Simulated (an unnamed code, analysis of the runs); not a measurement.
## A single-molecule junction: diphenyl ether with thiolate ends, between Au (111) faces with adatoms

Wanted: the relaxed junction, T(E), conductance and thermopower.

Calculated with the unnamed code; DFT PBE, plane waves, PAW; relaxation of a junction, electrodes held but for their tips, in the first sound run; inputs show where later runs differ.

Most raw output is cut from this account.

## (1) Starting point

The cell holds 70 atoms: 47 Au, 2 S, 12 C, 1 O and 8 H. Its edges and angles: a = 8.825 Å, b = 8.825 Å, c = 27.174 Å, α = 90.0°, β = 90.0°, γ = 60.0°. Electrodes: Au (111) 3x3 face with an adatom; the apex atoms were set 13.099 Å apart; the free molecule is Sc1ccc(Oc2ccc(S)cc2)cc1. Regions: lower lead, 28 atoms (28 Au); bridge, 23 atoms (2 S, 12 C, 1 O and 8 H); upper lead, 19 atoms (19 Au). The structure is stacked along c, and the current runs across the ab planes.

## (2) Relaxing the junction

The bridge and the electrodes' tips relax, while 45 atoms stay at the lead's spacing, so that the ends still repeat as a lead.

input.yaml

```yaml
crystal:
  lattice:
    - [8.8246926292, 0.0, 0.0]
    - [4.4123463146, 7.6424079975, 0.0]
    - [0.0, 0.0, 27.1739130498]
  atoms:
    - { symbol: Au, position: [0.833333333, 0.833333333, 0.0] }
    - { symbol: Au, position: [0.833333333, 0.166666667, 0.0] }
    - { symbol: Au, position: [0.833333333, 0.5, 0.0] }
    - { symbol: Au, position: [0.166666667, 0.833333333, 0.0] }
    - { symbol: Au, position: [0.166666667, 0.166666667, 0.0] }
    - { symbol: Au, position: [0.166666667, 0.5, 0.0] }
    - { symbol: Au, position: [0.5, 0.833333333, 0.0] }
    - { symbol: Au, position: [0.5, 0.166666667, 0.0] }
[... 58 atom lines left out ...]
    - { symbol: Au, position: [0.722222222, 0.055555556, 0.911614602] }
    - { symbol: Au, position: [0.055555556, 0.388888889, 0.911614602] }
    - { symbol: Au, position: [0.055555556, 0.722222222, 0.911614602] }
    - { symbol: Au, position: [0.055555556, 0.055555556, 0.911614602] }
kpoints:
  mp_grid: { grid: [2, 2, 1] }
scf:
  occupations: { method: fermi_dirac, width: 0.1 }
hamiltonian:
  xc: pbe
relax:
  constraints:
    - { sites: [0, 1, 2, 3, 4, 5, 6, 7, 8, 9, 10, 11, 12, 13, 14, 15, 16, 17, 18, 19, 20, 21, 22, 23, 24, 25, 26, 52, 53, 54, 55, 56, 57, 58, 59, 60, 61, 62, 63, 64, 65, 66, 67, 68, 69] }
  f_tol: 0.05
  max_steps: 35
```

Launch:

```
$ dft run input.yaml --threads 4 --pin off --max-ram 16384MiB --backend cpu --events-out ev --progress --plain --runs-dir out
```

The job ended after 26 min (4 threads of Intel Xeon Platinum 8259CL at 2.50GHz (Skylake/Cascade Lake), shared host; peak memory 11 GiB).

This run has no spin polarisation although its electron count is odd.

The steps of the relaxation:

| step | energy less that of the first step (eV) | largest force component (eV/Å) |
| --- | --- | --- |
| 1 | 0.0000 | 0.8675 |
| 2 | -0.1201 | 0.8535 |
| 3 | -0.2335 | 0.3812 |
| 4 | -0.2129 | 0.7513 |
| 5 | -0.2783 | 0.0586 |
| 6 | -0.3056 | 0.0761 |
| 7 | -0.3425 | 0.0637 |
| 8 | -0.3850 | 0.0587 |
| 9 | -0.4191 | 0.0633 |
| 10 | -0.4464 | 0.0728 |
| 11 | -0.4698 | 0.0818 |
| 12 | -0.4802 | 0.3342 |
| 13 | -0.5113 | 0.1313 |
| 14 | -0.5330 | 0.1827 |
| 15 | -0.5564 | 0.1929 |
| 16 | -0.5776 | 0.1988 |
| 17 | -0.5949 | 0.1745 |
| 18 | -0.6041 | 0.1824 |
| 19 | -0.6103 | 0.1968 |
| 20 | -0.6168 | 0.0532 |
| 21 | -0.6182 | 0.0110 |

Relaxation step 4 was tried and not accepted.

Forces are held to the 2 operations that the run works with; a distortion that breaks them can't arise in this run.

The atoms that moved most (Å):

| atom | dx | dy | dz | length |
| --- | --- | --- | --- | --- |
| H48 | -1.942 | 0.015 | -0.453 | 1.994 |
| H45 | -1.942 | -0.015 | 0.453 | 1.994 |
| O36 | -1.934 | 0.000 | 0.000 | 1.934 |
| H46 | -1.831 | -0.425 | -0.306 | 1.904 |
| H51 | -1.831 | 0.425 | 0.306 | 1.904 |
| C33 | -1.888 | -0.199 | 0.046 | 1.900 |
| C37 | -1.888 | 0.199 | -0.046 | 1.900 |
| C32 | -1.854 | -0.181 | 0.312 | 1.889 |

This step gave:

```
energy at zero smearing : -623518.0069 eV
```

The largest force component on a free atom ends at 0.011 eV/Å, under the limit of 0.05. The apex atoms end 13.23 Å apart, and their nearest bridge atoms lie at 2.28 Å (Au–S) and 2.28 Å (Au–S).

## (3) The open system

This step: DFT PBE, plane waves, PAW; transmission of a junction between electrodes (unnamed code).

The cell is now read as a scatterer between two semi-infinite leads, named by two sites one period apart. The scattering states in its self-consistent potential are matched to the leads' states at each energy. A mesh across the current samples the surface zone of the faces.

input.yaml

```yaml
crystal:
  lattice:
    - [8.8246926292, 0.0, 0.0]
    - [4.4123463146, 7.6424079975, 0.0]
    - [0.0, 0.0, 27.1739130498]
  atoms:
    - { symbol: Au, position: [0.8333333335, 0.833333333, 0.0] }
    - { symbol: Au, position: [0.833333333, 0.166666667, 0.0] }
    - { symbol: Au, position: [0.833333333, 0.5, 0.0] }
    - { symbol: Au, position: [0.166666667, 0.833333333, 0.0] }
    - { symbol: Au, position: [0.1666666665, 0.166666667, 0.0] }
    - { symbol: Au, position: [0.166666667, 0.5, 0.0] }
    - { symbol: Au, position: [0.5, 0.833333333, 0.0] }
    - { symbol: Au, position: [0.5, 0.166666667, 0.0] }
[... 58 atom lines left out ...]
    - { symbol: Au, position: [0.722222222, 0.055555556, 0.911614602] }
    - { symbol: Au, position: [0.0555555555, 0.388888889, 0.911614602] }
    - { symbol: Au, position: [0.055555556, 0.722222222, 0.911614602] }
    - { symbol: Au, position: [0.0555555555, 0.055555556, 0.911614602] }
kpoints:
  mp_grid: { grid: [4, 4, 1] }
scf:
  occupations: { method: fermi_dirac, width: 0.1 }
hamiltonian:
  xc: pbe
output:
  transmission:
    leads: [[61, 8]]
    e_range: [-1.26, 1.26]
    de: 0.035
    kmesh: [4, 4]
  dos: { projected: true, e_range: [-5, 4] }
  write_potential: true
  write_density: true
  volumetric_format: npy
  elf: true
```

The job ended after 2.5 h (4 threads; peak memory 9.5 GiB; 9.3 h of CPU time).

Numbers from this step:

```yaml
energy_at_zero_smearing: -623519.9496 eV
transmission_at_the_energy_nearest_the_fermi_level_one_spin: 0.1207
step_of_the_lead_s_hamiltonian: 41.7 meV
conductance_of_the_junction: 0.1825 G₀
conductance_of_the_bulk_lead_a_3x3_cell_mean_over_the_mesh: 7.648 G₀
channels_of_the_bulk_lead_one_spin_mean_over_the_mesh: 7.438
```

Table of transmission, one spin by energy, zero at the Fermi level:

energy (eV), log10 transmission, one spin and a bar from the least value:
```
   -1.190       -2.0 ##############
   -1.085       -2.0 ##############
   -1.015       -2.0 ##############
   -0.910       -1.9 ###############
   -0.805       -1.7 #################
   -0.700       -1.4 ###################
   -0.595       -0.9 #######################
   -0.490       -0.3 ############################
   -0.420        0.0 ##############################
   -0.385        0.0 ##############################
   -0.315       -0.2 #############################
   -0.210       -0.1 #############################
   -0.140        0.0 ##############################
   -0.105       -0.1 #############################
    0.000       -0.9 #######################
    0.105       -1.5 ##################
    0.210       -2.0 ##############
    0.315       -2.4 ###########
    0.385       -2.4 ###########
    0.490       -2.9 ########
    0.595       -3.1 #####
    0.700       -3.3 ####
    0.805       -3.5 ###
    0.910       -3.6 ##
    1.015       -3.7 #
    1.085       -3.8 
    1.190       -3.8
```

The open channels of the lead, one spin by energy, zero at the Fermi level:

| energy (eV) | open channels of the lead, one spin |
| --- | --- |
| -1.26 | 5.69 |
| -1.19 | 5.69 |
| -1.12 | 5.69 |
| -1.05 | 5.69 |
| -0.98 | 5.69 |
| -0.91 | 5.69 |
| -0.84 | 5.69 |
| -0.77 | 5.69 |
| -0.70 | 5.69 |
| -0.63 | 5.81 |
| -0.59 | 5.81 |
| -0.53 | 5.81 |
| -0.46 | 5.81 |
| -0.39 | 6.56 |
| -0.32 | 6.56 |
| -0.24 | 7.69 |
| -0.17 | 7.69 |
| -0.10 | 7.69 |
| -0.04 | 7.69 |
| 0.00 | 7.44 |
| 0.04 | 7.44 |
| 0.10 | 7.69 |
| 0.17 | 7.69 |
| 0.24 | 7.69 |
| 0.32 | 7.31 |
| 0.39 | 7.31 |
| 0.46 | 7.31 |
| 0.53 | 7.31 |
| 0.59 | 7.31 |
| 0.63 | 7.31 |
| 0.70 | 7.31 |
| 0.77 | 7.31 |
| 0.84 | 7.31 |
| 0.91 | 7.31 |
| 0.98 | 7.31 |
| 1.05 | 8.06 |
| 1.12 | 8.06 |
| 1.19 | 8.06 |
| 1.26 | 7.88 |

The planar mean of the electrostatic potential energy, less the Fermi level by z:

z (Å), planar mean of the electrostatic potential energy, less the Fermi level (eV) and a bar from the least value:
```
        0      -16.2 
        1        0.0 ########################
        2      -12.5 #####
        3       -8.3 ###########
        4       -3.0 ###################
        5      -15.0 ##
        6        2.5 ###########################
        7        2.8 ############################
        8        4.5 ##############################
        9        3.2 ############################
       10        2.5 ###########################
       11        2.5 ###########################
       12        3.0 ############################
       13        3.2 ############################
       14        3.3 ############################
       15        2.6 ###########################
       16        1.8 ##########################
       17        2.2 ###########################
       18        3.1 ############################
       19        4.4 ##############################
       20        2.9 ############################
       21        3.0 ############################
       22      -12.7 #####
       23       -7.2 #############
       24       -4.0 ##################
       25      -15.0 ##
       26        0.9 #########################
       27      -15.4 #
```

Projected DOS an atom over height of the atomic layer and energy from the Fermi level. Layers: Au9 Au9 Au9 Au S C2 C2 C2 O C2 C2 C2 S Au Au9 Au9 (hydrogen named only where alone); broadened by a Gaussian of 0.15 eV, since few k-points sample the long cell.

Values in states/eV, 22 rows by 16 columns, each cell a mean:
```
0.29 0.22 0.17 0.17 0.05 0.01 0.00 0.00 0.00 0.00 0.00 0.01 0.05 0.17 0.17 0.22
0.27 0.22 0.30 0.14 0.04 0.01 0.00 0.00 0.00 0.00 0.00 0.01 0.04 0.14 0.30 0.22
0.20 0.21 0.24 0.17 0.07 0.01 0.00 0.01 0.00 0.01 0.00 0.01 0.07 0.17 0.24 0.21
0.12 0.18 0.17 0.20 0.12 0.02 0.01 0.02 0.01 0.02 0.01 0.02 0.12 0.20 0.17 0.18
0.17 0.27 0.26 0.23 0.29 0.07 0.02 0.06 0.04 0.06 0.02 0.07 0.29 0.23 0.26 0.27
0.33 0.32 0.31 0.32 0.58 0.15 0.05 0.14 0.08 0.14 0.05 0.15 0.58 0.32 0.31 0.32
0.32 0.25 0.31 0.31 0.60 0.13 0.05 0.13 0.06 0.13 0.05 0.13 0.60 0.31 0.31 0.25
0.20 0.19 0.26 0.27 0.37 0.07 0.03 0.07 0.03 0.07 0.03 0.07 0.37 0.27 0.26 0.19
0.20 0.24 0.30 0.38 0.23 0.03 0.01 0.03 0.02 0.03 0.01 0.03 0.23 0.38 0.30 0.24
0.46 0.45 0.56 0.88 0.33 0.05 0.02 0.07 0.05 0.07 0.02 0.05 0.33 0.88 0.56 0.45
1.21 1.11 1.17 1.39 0.39 0.17 0.09 0.24 0.15 0.24 0.09 0.17 0.39 1.39 1.17 1.11
2.56 2.50 2.37 1.74 0.35 0.50 0.47 0.46 0.15 0.46 0.47 0.50 0.35 1.74 2.37 2.50
2.01 2.37 2.79 2.34 0.35 0.50 0.41 0.41 0.13 0.41 0.41 0.50 0.35 2.34 2.79 2.37
1.65 2.05 2.68 4.10 0.43 0.24 0.07 0.22 0.12 0.22 0.07 0.24 0.43 4.10 2.68 2.05
1.87 1.86 2.78 4.15 0.43 0.18 0.04 0.21 0.12 0.21 0.04 0.18 0.43 4.15 2.78 1.86
2.47 1.72 2.58 3.42 0.34 0.10 0.04 0.09 0.09 0.09 0.04 0.10 0.34 3.42 2.58 1.72
1.84 1.83 2.47 3.10 0.38 0.23 0.11 0.17 0.19 0.17 0.11 0.23 0.38 3.10 2.47 1.83
1.91 1.98 2.92 2.50 0.43 0.39 0.22 0.33 0.28 0.33 0.22 0.39 0.43 2.50 2.92 1.98
2.95 2.61 2.91 1.99 0.43 0.38 0.23 0.30 0.21 0.30 0.23 0.38 0.43 1.99 2.91 2.61
2.62 2.64 2.31 1.97 0.41 0.53 0.22 0.22 0.34 0.22 0.22 0.53 0.41 1.97 2.31 2.64
2.49 2.24 2.02 2.12 0.36 0.60 0.25 0.26 0.46 0.26 0.25 0.60 0.36 2.12 2.02 2.24
2.18 1.85 1.78 1.55 0.20 0.30 0.16 0.24 0.21 0.24 0.16 0.30 0.20 1.55 1.78 1.85
```
Columns: height of the atomic layer (Å) from 0 to 24.8 (not evenly spaced); rows upwards: energy from the Fermi level (eV) from -4.97 to 1.47.

Valence density in the ca plane at fractional y = 0.371, with atoms of Au and S and C and H within 0.2 Å of it. It is the smooth field of the valence electrons, not physical close to the nuclei.

Ten steps, logarithmic in the rise over the least value, from '0' (0 e/Å³) to '9' (12 e/Å³), each cell a mean:
```
00000000000000000000000000002345422345532223
00000000000000000000000000012466532223221223
00000000000000000000000000012467532122221234
00000000000000000000000000012355432234432223
00000000000000000000000000001233322467753222
00000000000000000000000000001122223589974212
00000000000000000000000000001112123689974211
11100000000000000000000111111223222578863222
22210000000000000000001123222345422345532223
44321100000000000000001234323466532223221223
55543211000000000000001344333467532122221234
55554432100000000000001233322355432234432223
44555542100000011110000122212233322467753222
23456542100001122221000011111122223589974212
12355531101112223333100000001112123689974211
11345421011123333343200000001223222578863222
11234321111234432222100000002345422345532223
11222222111234431111000000012466532223221223
01111122111235431000000000012467532122221234
00000111100135421000000000012355432234432223
00000000000023310000000000001233322467753222
00000000000001100000000000001122223589974212
00000000000000000000000000001112123689974211
00000000000000000000000000001223222578863222
```
Columns run along c (16.0 Å, from fractional 0.41 to 1.00 of the cell), rows up along a (8.8 Å). Atoms in or near the plane, at fractional coordinates: C at (0.46, 0.45), H at (0.59, 0.18), Au at (0.91, 0.39), Au at (0.91, 0.72), Au at (0.91, 0.06).

ELF in the ca plane at fractional y = 0.371, with atoms of Au and S and C and H within 0.2 Å of it. It is the smooth field of the valence electrons, not physical close to the nuclei.

Ten even steps from '0' (0.00) to '9' (1.00), each cell a mean:
```
00000000000000000000000000000112233321234432
00000000000000000000000000000112344432122221
10000000000000000000000000000112344432112211
20000000000000000000000000000012334321123322
41000000000000000000111000000011222221245542
51000000000000000000122100000001122112356653
51002210000000000000122111111111111112356653
40024420000000000000122211222211222211345543
41245531000000000000012212233222233321234432
54565653221000000000001122334322344432122221
66864775555200000010000012344322344432112211
36875886687300000122100012333222234321223322
45766853688300000244321001222222222221245542
75423542565100113455666300121111122112356653
64101577631002445666799820011001111112356653
53101588610013566765799950000001222211345543
43112576411112566643599960000012233321234432
33334664334301478741158840000112344432122221
23334542256510489972013310000122344432112211
12222210257500599983000000000112334321123322
01111000145300599994000000000012222221245542
00000000023100389984000000000011122112356653
00000000011000158862000000000011122112356653
00000000000000013310000000000011222211345543
```
Columns run along c (16.0 Å, from fractional 0.37 to 0.96 of the cell), rows up along a (8.8 Å). Atoms in or near the plane, at fractional coordinates: C at (0.46, 0.45), H at (0.59, 0.18), Au at (0.91, 0.39), Au at (0.91, 0.72), Au at (0.91, 0.06).

Electrostatic potential energy in the ca plane at fractional y = 0.371, with atoms of Au and S and C and H within 0.2 Å of it. With pseudopotentials it is smooth inside the atoms' cores, unlike the true potential.

Values in eV, 13 rows by 16 columns, each cell a mean:
```
  4   5 -14   5  -1   2  11  12  12  12  12  12  12  12  12  12
  1   3 -22   4   6   7  12  12  12  12  12  12  12  12  12  12
  8   9   3   7 -23 -16  11  12  11  11  12  12  12  12  12  12
  9  10   9   6 -34 -27   9  11  -3  -5  11  12  12  12  12  12
  6   7  -5   6 -12  -7   8   7 -19 -22   8   8  11  12  12  12
  1   3 -24   3   7   8   5   2  -8 -15  -9 -21   5  11  12  12
  6   7  -5   6 -11  -6   7   7   9  -1 -29 -17 -22   2  11  12
  9  10   8   6 -34 -27   9  11  12   9   2   6 -28   0  11  11
  8   9   3   6 -24 -17  11  12  12  11  10   9  -2   7  10   7
  2   3 -21   4   5   7  12  12  12  12  12  11   5   9  10   3
  3   5 -14   5   0   3  11  12  12  12  12  12  11  11  12   0
  9  10   7   7 -31 -23  10  12  12  12  12  12  12  12  12  10
  9  10   7   7 -31 -24  10  12  12  12  12  12  12  12  12  12
```
Columns run along c (16.0 Å, from fractional 0.00 to 0.59 of the cell; values clipped at the 3rd and 97th percentile), rows up along a (8.8 Å). Atoms in or near the plane, at fractional coordinates: Au at (0.18, 0.06), Au at (0.18, 0.39), Au at (0.18, 0.72), S at (0.33, 0.63), C at (0.46, 0.45), H at (0.59, 0.18).

By hand: the program gives 2.0965 × 10^13 S/m² over the cell's cross-section of 67.44 Å² = 6.744 × 10^-19 m², so one cell conducts 1.414 × 10^-5 S. Divided by G0 = 2e²/h = 7.748 × 10^-5 S this is 0.182 G0, a resistance of 70.7 kΩ.

The conductance is 0.182 G₀; the transmission at the nearest energy alone would give 0.121 G₀, so T(E) varies within the thermal window. The value hangs on where a semilocal functional puts the molecule's levels, which is known only roughly. The lead's Hamiltonian steps by 41.7 meV, which the program calls too much for a lead. The largest term of the program's error estimate is 143 %, from the steps of its leads' Hamiltonians or their offsets.

## (4) Landauer integrals

This step: Landauer integrals over the computed T(E), interpolated linearly between its energies (analysis of the runs above).

Conductance and thermopower are moments of T(E) over the thermal window; sliding the window along E stands for a gate that leaves T(E) rigid.

Numbers from this step:

```yaml
conductance_at_300_k_interpolated_from_t_e: 0.1839 G₀
thermopower_at_300_k: 121.6 μV/K
lorenz_number_over_l0: 1.058
```

T(E) held rigid; rough near sharp steps of T(E). The conductance at 300 K by shift of the leads' level:

| shift of the leads' level (eV) | conductance at 300 K (G₀) |
| --- | --- |
| -0.900 | 0.0143 |
| -0.850 | 0.0177 |
| -0.800 | 0.0230 |
| -0.750 | 0.0317 |
| -0.700 | 0.0469 |
| -0.650 | 0.0756 |
| -0.600 | 0.134 |
| -0.550 | 0.254 |
| -0.500 | 0.470 |
| -0.450 | 0.726 |
| -0.400 | 0.834 |
| -0.350 | 0.763 |
| -0.300 | 0.679 |
| -0.250 | 0.686 |
| -0.200 | 0.778 |
| -0.150 | 0.830 |
| -0.100 | 0.675 |
| -0.050 | 0.394 |
| 0.000 | 0.184 |
| 0.050 | 0.0822 |
| 0.100 | 0.0393 |
| 0.150 | 0.0205 |
| 0.200 | 0.0117 |
| 0.250 | 0.00717 |
| 0.300 | 0.00487 |
| 0.350 | 0.00392 |
| 0.400 | 0.00332 |

(Part 1 of 2 ends here.)

[Logs are printed without paths, hosts, clocks, repeated set-up lines and the standing remarks that a program may print on its own settings, such as how far it seeks lower states.]

[Hosts, paths, dates, database ids (printed as entryN), source tags and the programs' standing remarks are cut or masked in the printed files.]
